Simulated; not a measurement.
# Arsenene bilayer (AA) in a perpendicular field

Aim: how the arsenene bilayer (AA) screens a field along its normal, and what the field does to its bands. A positive field points along +c.

Program: an electronic-structure code. Level of theory: plane-wave DFT, PBE-D3(BJ), built-in PAW (set soft_1); PAW set soft_1, in the first sound run; inputs show where later runs differ. Results are calculated unless marked as measured.

## Step 1: The starting structure

The cell holds 4 atoms: 4 As. Cell: a = 3.610 Å, b = 3.610 Å, c = 42.600 Å, α = 90.0°, β = 90.0°, γ = 120.0°. Regions: layer 1: arsenene, 2 atoms (2 As); layer 2: arsenene, 2 atoms (2 As). Vacuum lies along c.

## Step 2: Relaxing the slab

The starting cell is a guess, so the in-plane lattice and the atoms are relaxed first, with the slab cut off from its images along the normal.

input.yaml

```yaml
crystal:
  lattice:
    - [3.61, 0.0, 0.0]
    - [-1.805, 3.1263517077, 0.0]
    - [0.0, 0.0, 42.6000000002]
  atoms:
    - { symbol: As, position: [0.6666666667, 0.3333333333, 0.4319248826] }
    - { symbol: As, position: [0.3333333333, 0.6666666667, 0.4647887324] }
    - { symbol: As, position: [0.6666666667, 0.3333333333, 0.5352112676] }
    - { symbol: As, position: [0.3333333333, 0.6666666667, 0.5680751174] }
  periodic: [true, true, false]
kpoints:
  mp_grid: { grid: [12, 12, 1] }
hamiltonian:
  xc: pbe
  dispersion: d3bj
  pseudopotentials: { kind: paw, paw: { folder: soft_1 } }
scf:
  occupations: { method: fermi_dirac, width: 0.05 }
  convergence: { dr2_threshold: 1.0e-09 }
relax:
  f_tol: 0.004
  max_steps: 90
  cell: {}
output:
  write_potential: true
  write_density: true
  volumetric_format: npy
```

Run with:

```
$ dft run input.yaml --threads 4 --pin off --max-ram 6144MiB --backend cpu --events-out ev --progress --plain --runs-dir out
```

Numbers of over 12 decimals in the logs are rounded to 6 here.

The log of the run:

```text
Warning: relax.cell: scf.convergence.dr2_threshold = 1e-9 eV is looser than the 1.60230732203e-10 eV advised for a relaxation that steers and ends on the stress (1e-10 eV for each atom of the cell: 4, times the square of relax.cell.stress_2d_tol = 0.05 N/m over 15.8 Å (the atoms' height at the walk's start and 5 Å past either face), 3.165e-2 GPa, over a crystal's default 0.05). What an SCF threshold leaves in a stress goes as its square root, and in the free energy as the threshold itself, and one threshold admits the most on a small cell: [figures from the program's tests cut] Set scf.convergence.dr2_threshold to 1.60230732203e-10 eV or tighter. [rest of the remark cut]
Engine: dft, aarch64-unknown-linux-gnu
Pseudopotentials: kind: paw
Pseudopotential: As, paw, valence charge 15, recommended cutoff 420 eV (normal), soft_1/As.paw
Functional definition: PBE
  parameter kappa = 0.804
  parameter beta = 0.066725
  exchange = pbe_x(kappa = kappa, mu = beta*pi^2/3)
  correlation = pbe_c(beta = beta)
Crystal: 4 atoms, lattice volume = 480.789 Å³
Basis set: ecut = 420 eV, 9287 PW (Γ), exchange–correlation on 50×50×576 points (8 copies of the dense FFT grid, shifted against one another)
Bands: 36, of which v1, the nominal top of the filled ones, is band 30 counted from 1 (29 counted from 0)
Symmetry: 12 space group operations
Space group: P-3m1 (ITA 164), of the structure as read, at distance tolerance 7.8e-5 Å
k-points: 19 of 144
Non-local potential: As, projectors of the file, l = 0: 2, l = 1: 2, l = 2: 3, l = 3: 1
PAW form: soft (Blöchl's): semilocal exchange-correlation on the pseudo side does not see the compensation charge
PAW one-centre angular grid: As, 590 points (default); XC on 64 Gauss nodes
Initial density: superposition of atomic densities (neutral atoms: chi_scale 0, normalization atom)
Initial wavefunctions: pseudopotential atomic-orbital guess
Functional: x = pbe(κ = 0.804, μ = 0.219515), c = pbe(β = 0.066725)
iter 1 solved again at ethr=8.87e-4 eV; its pass at ethr=3.10e-3 eV (dr2=5.32e-1 eV) is discarded
SCF iter   1: F=—  HF=-19425.714717 eV  |F-HF|=—  |Δ(HF+E_count)|=         —  Δρ=1.18e-2  dr2=5.33e-1  ethr=8.87e-4  ⟨swp⟩=2.0  Hψ=4611  notcnv=0
preconditioner: auto → Resta (q_TF=auto, 1.929 Å⁻¹)  ε∞=1.7  [insulator: Δε(μ)=0.750 eV  Ē_g=8.827 eV  σ=0.050 eV  W_gap=1.00  n_scr=26 (ndim 8)  ℏωp=7.6 eV  f_vac=0.768  D(μ)=0.00/eV (n_scr^D=0)  ε∞_Penn≈1.7  vacuum switching on, ρ_ref=5.7e-3 e/Å³]
SCF iter   2: F=—  HF=-19425.653882 eV  |F-HF|=—  |Δ(HF+E_count)|=   6.08e-2  Δρ=6.19e-3  dr2=1.45e-1  ethr=8.87e-4  ⟨swp⟩=2.9  Hψ=1011  notcnv=0
SCF iter   3: F=—  HF=-19425.689620 eV  |F-HF|=—  |Δ(HF+E_count)|=   3.57e-2  Δρ=3.13e-3  dr2=4.24e-1  ethr=2.42e-4  ⟨swp⟩=4.1  Hψ=1262  notcnv=0  recentre
SCF iter   4: F=—  HF=-19425.638702 eV  |F-HF|=—  |Δ(HF+E_count)|=   5.09e-2  Δρ=5.93e-4  dr2=1.50e-3  ethr=2.42e-4  ⟨swp⟩=3.3  Hψ=1039  notcnv=0
SCF iter   5: F=—  HF=-19425.639095 eV  |F-HF|=—  |Δ(HF+E_count)|=   3.93e-4  Δρ=2.11e-4  dr2=1.03e-4  ethr=2.49e-6  ⟨swp⟩=3.0  Hψ=993  notcnv=0
SCF iter   6: F=—  HF=-19425.639212 eV  |F-HF|=—  |Δ(HF+E_count)|=   1.17e-4  Δρ=2.23e-5  dr2=2.28e-6  ethr=1.72e-7  ⟨swp⟩=3.2  Hψ=1101  notcnv=0
SCF iter   7: F=—  HF=-19425.639256 eV  |F-HF|=—  |Δ(HF+E_count)|=   4.40e-5  Δρ=7.66e-6  dr2=3.11e-7  ethr=3.81e-9  ⟨swp⟩=3.0  Hψ=1451  notcnv=0
SCF iter   8: F=—  HF=-19425.639257 eV  |F-HF|=—  |Δ(HF+E_count)|=   3.04e-7  Δρ=2.16e-6  dr2=2.53e-8  ethr=5.19e-10  ⟨swp⟩=3.0  Hψ=1426  notcnv=0
SCF iter   9: F=—  HF=-19425.639257 eV  |F-HF|=—  |Δ(HF+E_count)|=   3.97e-8  Δρ=5.91e-7  dr2=1.49e-9  ethr=4.22e-11  ⟨swp⟩=3.0  Hψ=1434  notcnv=0
SCF iter  10: F=-19425.639257 eV  HF=-19425.639257 eV  |F-HF|=8.37e-11  |Δ(HF+E_count)|=   2.84e-9  Δρ=1.31e-7  dr2=8.08e-11  ethr=1.67e-12  ⟨swp⟩=10.1  Hψ=4596  notcnv=0
SCF 1 converged in 10 iterations: F = -19425.639257 eV  dr2 = 8.08e-11
  greatest PAW one-centre occupation: 0.999 electrons in one spin orbital (limit 2), on the As atom at site 2 (counted from 0), in its partial waves of l = 2
relax step   1: F+E_penalty+E_count = -19425.63925675 eV  Δ(F+E_penalty+E_count) = +0.000e0 eV  max|allowed force component| = 1.625e-1 eV/Å  Δτ_max = 0.0000 Å  P = -1.233 N/m  Ω = 480.789 Å³  fix = [c, alpha, beta]  reactions: c +0.000 N/m  (10 SCF iters, accepted)
Crystal: 4 atoms, lattice volume = 474.642 Å³
Basis set: ecut = 420 eV, 9137 PW (Γ), exchange–correlation on 50×50×576 points (8 copies of the dense FFT grid, shifted against one another)
Initial density: handed on by an earlier stage of this run
Initial wavefunctions: those handed on with the density
iter 1 solved again at ethr=2.68e-5 eV; its pass at ethr=3.10e-3 eV (dr2=1.61e-2 eV) is discarded
SCF iter   1: F=—  HF=-19425.639401 eV  |F-HF|=—  |Δ(HF+E_count)|=         —  Δρ=3.06e-3  dr2=1.63e-2  ethr=2.68e-5  ⟨swp⟩=2.0  Hψ=4053  notcnv=0
preconditioner: auto → Resta (q_TF=auto, 1.933 Å⁻¹)  ε∞=1.7  [insulator: Δε(μ)=0.563 eV  Ē_g=8.889 eV  σ=0.050 eV  W_gap=0.99  n_scr=26 (ndim 8)  ℏωp=7.6 eV  f_vac=0.777  D(μ)=0.02/eV (n_scr^D=0)  ε∞_Penn≈1.7  vacuum switching on, ρ_ref=5.7e-3 e/Å³]
SCF iter   2: F=—  HF=-19425.640779 eV  |F-HF|=—  |Δ(HF+E_count)|=   1.38e-3  Δρ=1.51e-3  dr2=5.87e-3  ethr=2.68e-5  ⟨swp⟩=2.1  Hψ=871  notcnv=0
SCF iter   3: F=—  HF=-19425.642758 eV  |F-HF|=—  |Δ(HF+E_count)|=   1.98e-3  Δρ=8.36e-4  dr2=1.31e-2  ethr=9.78e-6  ⟨swp⟩=3.2  Hψ=1076  notcnv=0  recentre
SCF iter   4: F=—  HF=-19425.641555 eV  |F-HF|=—  |Δ(HF+E_count)|=   1.20e-3  Δρ=1.50e-4  dr2=7.60e-5  ethr=9.78e-6  ⟨swp⟩=2.1  Hψ=879  notcnv=0
SCF iter   5: F=—  HF=-19425.641559 eV  |F-HF|=—  |Δ(HF+E_count)|=   4.47e-6  Δρ=3.33e-5  dr2=6.79e-6  ethr=1.27e-7  ⟨swp⟩=3.8  Hψ=1489  notcnv=0
SCF iter   6: F=—  HF=-19425.641559 eV  |F-HF|=—  |Δ(HF+E_count)|=   3.46e-8  Δρ=7.25e-6  dr2=1.95e-7  ethr=1.13e-8  ⟨swp⟩=2.7  Hψ=1371  notcnv=0
SCF iter   7: F=—  HF=-19425.641600 eV  |F-HF|=—  |Δ(HF+E_count)|=   4.07e-5  Δρ=1.69e-6  dr2=1.30e-8  ethr=3.24e-10  ⟨swp⟩=3.0  Hψ=1071  notcnv=0
SCF iter   8: F=-19425.641600 eV  HF=-19425.641600 eV  |F-HF|=1.46e-11  |Δ(HF+E_count)|=   1.06e-8  Δρ=3.11e-7  dr2=4.72e-10  ethr=1.67e-12  ⟨swp⟩=8.4  Hψ=5281  notcnv=0
SCF 2 converged in 8 iterations: F = -19425.641600 eV  dr2 = 4.72e-10
relax step   2: F+E_penalty+E_count = -19425.64159979 eV  Δ(F+E_penalty+E_count) = -2.343e-3 eV  max|allowed force component| = 6.027e-2 eV/Å  Δτ_max = 0.0882 Å  P = -0.004 N/m  Ω = 474.642 Å³  energy of the carried Pulay correction = +1.966e-4 eV  fix = [c, alpha, beta]  reactions: c -0.000 N/m  (8 SCF iters, accepted)
[...]
SCF iter   3: F=—  HF=-19425.647751 eV  |F-HF|=—  |Δ(HF+E_count)|=   1.19e-3  Δρ=6.52e-4  dr2=7.83e-3  ethr=5.92e-6  ⟨swp⟩=2.9  Hψ=1057  notcnv=0
SCF iter   4: F=—  HF=-19425.647058 eV  |F-HF|=—  |Δ(HF+E_count)|=   6.94e-4  Δρ=1.17e-4  dr2=5.18e-5  ethr=5.92e-6  ⟨swp⟩=2.1  Hψ=882  notcnv=0
SCF iter   5: F=—  HF=-19425.647056 eV  |F-HF|=—  |Δ(HF+E_count)|=   1.62e-6  Δρ=3.31e-5  dr2=8.05e-6  ethr=8.63e-8  ⟨swp⟩=3.1  Hψ=1377  notcnv=0
SCF iter   6: F=—  HF=-19425.647052 eV  |F-HF|=—  |Δ(HF+E_count)|=   4.39e-6  Δρ=6.99e-6  dr2=2.34e-7  ethr=1.34e-8  ⟨swp⟩=2.9  Hψ=1301  notcnv=0
SCF iter   7: F=—  HF=-19425.647094 eV  |F-HF|=—  |Δ(HF+E_count)|=   4.23e-5  Δρ=2.43e-6  dr2=1.83e-8  ethr=3.90e-10  ⟨swp⟩=3.0  Hψ=1467  notcnv=0
SCF iter   8: F=—  HF=-19425.647094 eV  |F-HF|=—  |Δ(HF+E_count)|=   2.18e-9  Δρ=5.80e-7  dr2=1.94e-9  ethr=3.04e-11  ⟨swp⟩=3.0  Hψ=1369  notcnv=0
SCF iter   9: F=-19425.647094 eV  HF=-19425.647094 eV  |F-HF|=5.09e-11  |Δ(HF+E_count)|=  7.93e-10  Δρ=9.21e-8  dr2=5.09e-11  ethr=1.67e-12  ⟨swp⟩=9.9  Hψ=4434  notcnv=0
SCF 3 converged in 9 iterations: F = -19425.647094 eV  dr2 = 5.09e-11
relax step   3: F+E_penalty+E_count = -19425.64709406 eV  Δ(F+E_penalty+E_count) = -5.494e-3 eV  max|allowed force component| = 1.744e-2 eV/Å  Δτ_max = 0.0669 Å  P = -0.222 N/m  Ω = 474.913 Å³  energy of the carried Pulay correction = +1.879e-4 eV  fix = [c, alpha, beta]  reactions: c -0.000 N/m  (9 SCF iters, accepted)
[...]
relax step   4: F+E_penalty+E_count = -19425.64466253 eV  Δ(F+E_penalty+E_count) = +2.432e-3 eV  max|allowed force component| = 1.617e-1 eV/Å  Δτ_max = 0.0212 Å  P = +0.222 N/m  Ω = 469.604 Å³  energy of the carried Pulay correction = +3.596e-4 eV  fix = [c, alpha, beta]  (8 SCF iters, rejected (line search))
[...]
relax step   5: F+E_penalty+E_count = -19425.64759040 eV  Δ(F+E_penalty+E_count) = -4.963e-4 eV  max|allowed force component| = 8.041e-3 eV/Å  Δτ_max = 0.0105 Å  P = +0.035 N/m  Ω = 472.726 Å³  energy of the carried Pulay correction = +2.584e-4 eV  fix = [c, alpha, beta]  reactions: c +0.000 N/m  (8 SCF iters, accepted)
[...]
relax step   6: F+E_penalty+E_count = -19425.64759398 eV  Δ(F+E_penalty+E_count) = -3.576e-6 eV  max|allowed force component| = 2.684e-4 eV/Å  Δτ_max = 0.0011 Å  P = +0.001 N/m  Ω = 472.888 Å³  energy of the carried Pulay correction = +2.531e-4 eV  fix = [c, alpha, beta]  reactions: c +0.000 N/m  (5 SCF iters, accepted)
Basis set: ecut = 420 eV, 9113 PW (Γ), exchange–correlation on 48×48×576 points (8 copies of the dense FFT grid, shifted against one another)
Initial wavefunctions: pseudopotential atomic-orbital guess (no wavefunctions were taken with the density)
iter 1 solved again at ethr=1.14e-7 eV; its pass at ethr=3.10e-3 eV (dr2=6.86e-5 eV) is discarded
SCF iter   1: F=—  HF=-19425.647355 eV  |F-HF|=—  |Δ(HF+E_count)|=         —  Δρ=7.24e-6  dr2=5.90e-8  ethr=1.14e-7  ⟨swp⟩=5.9  Hψ=6071  notcnv=0
SCF iter   2: F=—  HF=-19425.647352 eV  |F-HF|=—  |Δ(HF+E_count)|=   3.10e-6  Δρ=3.73e-6  dr2=1.71e-8  ethr=9.84e-11  ⟨swp⟩=4.1  Hψ=1964  notcnv=0
SCF iter   3: F=—  HF=-19425.647352 eV  |F-HF|=—  |Δ(HF+E_count)|=   2.94e-8  Δρ=1.04e-6  dr2=2.11e-9  ethr=2.86e-11  ⟨swp⟩=2.1  Hψ=882  notcnv=0
SCF iter   4: F=—  HF=-19425.647352 eV  |F-HF|=—  |Δ(HF+E_count)|=   2.48e-9  Δρ=3.68e-7  dr2=4.91e-9  ethr=1.67e-12  ⟨swp⟩=14.1  Hψ=4994  notcnv=0
SCF iter   5: F=-19425.647352 eV  HF=-19425.647352 eV  |F-HF|=1.53e-10  |Δ(HF+E_count)|=  5.89e-10  Δρ=1.33e-7  dr2=5.55e-11  ethr=1.67e-12  ⟨swp⟩=7.2  Hψ=3893  notcnv=0
SCF 7 converged in 5 iterations: F = -19425.647352 eV  dr2 = 5.55e-11
relax step   7: F+E_penalty+E_count = -19425.64735214 eV  Δ(F+E_penalty+E_count) = +2.418e-4 eV  max|allowed force component| = 3.400e-4 eV/Å  Δτ_max = 0.0000 Å  P = -0.001 N/m  Ω = 472.888 Å³  fix = [c, alpha, beta]  reactions: c -0.000 N/m  stress off target by 6.18e-4 N/m on what of the cell is left free  SCF on the basis re-selected at this cell (its energy is not comparable with the rows above)  (5 SCF iters)
basis re-selected at this cell: Δ(F+E_penalty+E_count) = +2.418e-4 eV, ΔP = -0.002 N/m vs the last step (what re-selecting the basis moved, of the pressure what is left beyond the Pulay correction that the steps carried, after the strain that the cell walked since its last selection, with what the two solves' SCF thresholds leave and, on support functions, any second-order correction that the steps lacked; it is no measure of the basis error at this ecutwfc). The dense FFT grid was sized anew with the basis: this SCF ran on 24×24×288 points, the steps before it on 25×25×288, so part of this shift can come from that change (see relax.cell in the input reference). [rest of the remark cut]
WARN: The output density's exchange-correlation potential varies sharply where the density is thin. Do not read a vacuum level from v_tot or v_xc, or from such a field of the output density. On a cell that repeats whose density bears no net charge and no dipole along the vacuum's axis use v_es (v_loc + v_h of the components); under efield.dipole_correction with no amplitude use v_es + v_field, which holds any externa [...]
SCF converged after 5 iterations
Free energy (F): -19425.647352 eV
Harris-Foulkes:  -19425.647352 eV  (|F-HF|=1.53e-10)
Internal energy: -19425.647280 eV  (E = F + TS)
E sigma→0 (E₀):  -19425.647316 eV
Entropy (-TS):   -0.000073 eV (-0.018 meV/atom)
Fermi energy:    -4.480937 eV
--- Per-component energies (eV) ---
  E_band       = -1831.232182
  E_kinetic    = 385.736573
  E_local      = -241990.520742  (includes V_loc(G=0)·N_el)
  E_nonlocal   = -1571.883068
  E_hartree    = 121043.382540
  E_xc         = -279.857074
  E_vxc        = -292.361858  (∫ρ·V_xc dr)
  E_paw        = -8053.461243  (= ΣΔE_a)
  E_vpaw       = -448.969143  (= ΣTr[D̂ρ^β])
  E_aug_tail   = -0.000031  (compensation charges beyond the density's cutoff)
  E_ewald      = 111042.084120
  E_disp       = -1.128355  (pairwise vdW)
  E_smearing   = -0.000073  (= −TS)
  E_closure    = -0.000000  (closes the sum)
  Σ components = -19425.647352   (vs F -19425.647352, Δ=0.00e0)
--- Forces (eV/Å), atoms counted from 1 ---
  atom   1  As    -0.00000000     0.00000000    -0.00034001
  atom   2  As     0.00000000    -0.00000000     0.00013913
  atom   3  As    -0.00000000     0.00000000    -0.00013913
  atom   4  As     0.00000000    -0.00000000     0.00034001
  max |Σ_I F_I| component: 2.89e-19 eV/Å
--- 2D stress c σ (N/m, compression-positive) ---
       -0.000618      -0.000000       0.000000
       -0.000000      -0.000618       0.000000
        0.000000       0.000000      -0.000000
  P = ½ c Tr σ = -0.0006 N/m
--- Band table (eV; the first three rows and the last of 19) ---
  k-point 0: bands = [... 26 lower, -5.4013, -5.2742, -5.2742, -5.0282, -3.4198, -2.6130, -1.8571, -1.8571, ... 2 higher]
  k-point 1: bands = [... 26 lower, -6.1306, -5.6178, -5.4825, -4.8580, -2.7658, -2.3828, -1.9706, -1.6784, ... 2 higher]
  k-point 2: bands = [... 26 lower, -6.3700, -6.0939, -5.9451, -4.9585, -3.2057, -2.7664, -1.3523, -1.3441, ... 2 higher]
  k-point 18: bands = [... 26 lower, -7.9193, -7.9193, -7.0062, -7.0062, -4.0348, -2.8733, -1.4398, -1.4398, ... 2 higher]
  the weakly bound empty levels are not read free of the cell's end (no_gap_told)
--- Relaxed structure (6 steps of the walk, 5 accepted, 1 SCFs on fresh bases) ---
  F+E_penalty+E_count = -19425.64735214 eV   max|allowed force component| = 3.400e-4 eV/Å   (the final SCF, on the basis selected at the relaxed cell)
  cell:  # Å, volume = 472.8884 Å³
    - [3.580216, 0.0, 0]
    - [-1.790108, 3.100558, 0]
    - [0, 0, 42.6000000002]
  atoms:
    - { symbol: As, position: [0.666667, 0.333333, 0.432151] }
    - { symbol: As, position: [0.333333, 0.666667, 0.464906] }
    - { symbol: As, position: [0.666667, 0.333333, 0.535094] }
    - { symbol: As, position: [0.333333, 0.666667, 0.567849] }
```

It took 30 s on 4 threads of Arm Neoverse V2, shared host; peak memory 0.94 GiB.

Relaxation path:

```
step  energy less that of the first step (eV)  largest force component (eV/Å)  volume (Å³)
   1                                   0.0000                          0.1625       480.79
   2                                  -0.0023                          0.0603       474.64
   3                                  -0.0078                          0.0174       474.91
   4                                  -0.0054                          0.1617       469.60
   5                                  -0.0083                          0.0080       472.73
   6                                  -0.0083                          0.0003       472.89
  7*                                  -0.0081                          0.0003       472.89
```

Relaxation steps marked * repeat the geometry before them on a plane-wave basis chosen anew for their cell, so energy and pressure can jump there. Relaxation step 4 was tried and not accepted.

The run keeps the 12 symmetry operations that it works with, so distortions that break them were not tested.

| cell as run | before | after | change |
| --- | --- | --- | --- |
| a (Å) | 3.610 | 3.580 | -0.8 % |
| b (Å) | 3.610 | 3.580 | -0.8 % |

The relaxed structure:

```cif
data_structure
_symmetry_space_group_name_H-M 'P 1'
_symmetry_Int_Tables_number 1
_cell_length_a 3.5802
_cell_length_b 3.5802
_cell_length_c 42.6000
_cell_angle_alpha 90.000
_cell_angle_beta 90.000
_cell_angle_gamma 120.000
_cell_volume 472.89
loop_
_atom_site_label
_atom_site_type_symbol
_atom_site_fract_x
_atom_site_fract_y
_atom_site_fract_z
_atom_site_occupancy
As1 As 0.66667 0.33333 0.43215 1
As2 As 0.33333 0.66667 0.46491 1
As3 As 0.66667 0.33333 0.53509 1
As4 As 0.33333 0.66667 0.56785 1
```

The lattice constant a goes from 3.610 to 3.580 Å.

(Part 1 of 4 ends here.)

[Logs are printed without paths, hosts, clocks, repeated set-up lines and the standing remarks that a program may print on its own settings, such as how far it seeks lower states.]

[Hosts, paths, dates, database ids (printed as entryN), source tags and the programs' standing remarks are cut or masked in the printed files.]

[Maps of the electrostatic potential energy from the program leave out the sawtooth potential of an applied field or a dipole correction, so their vacuum need not be flat; planar profiles and work functions include it.]
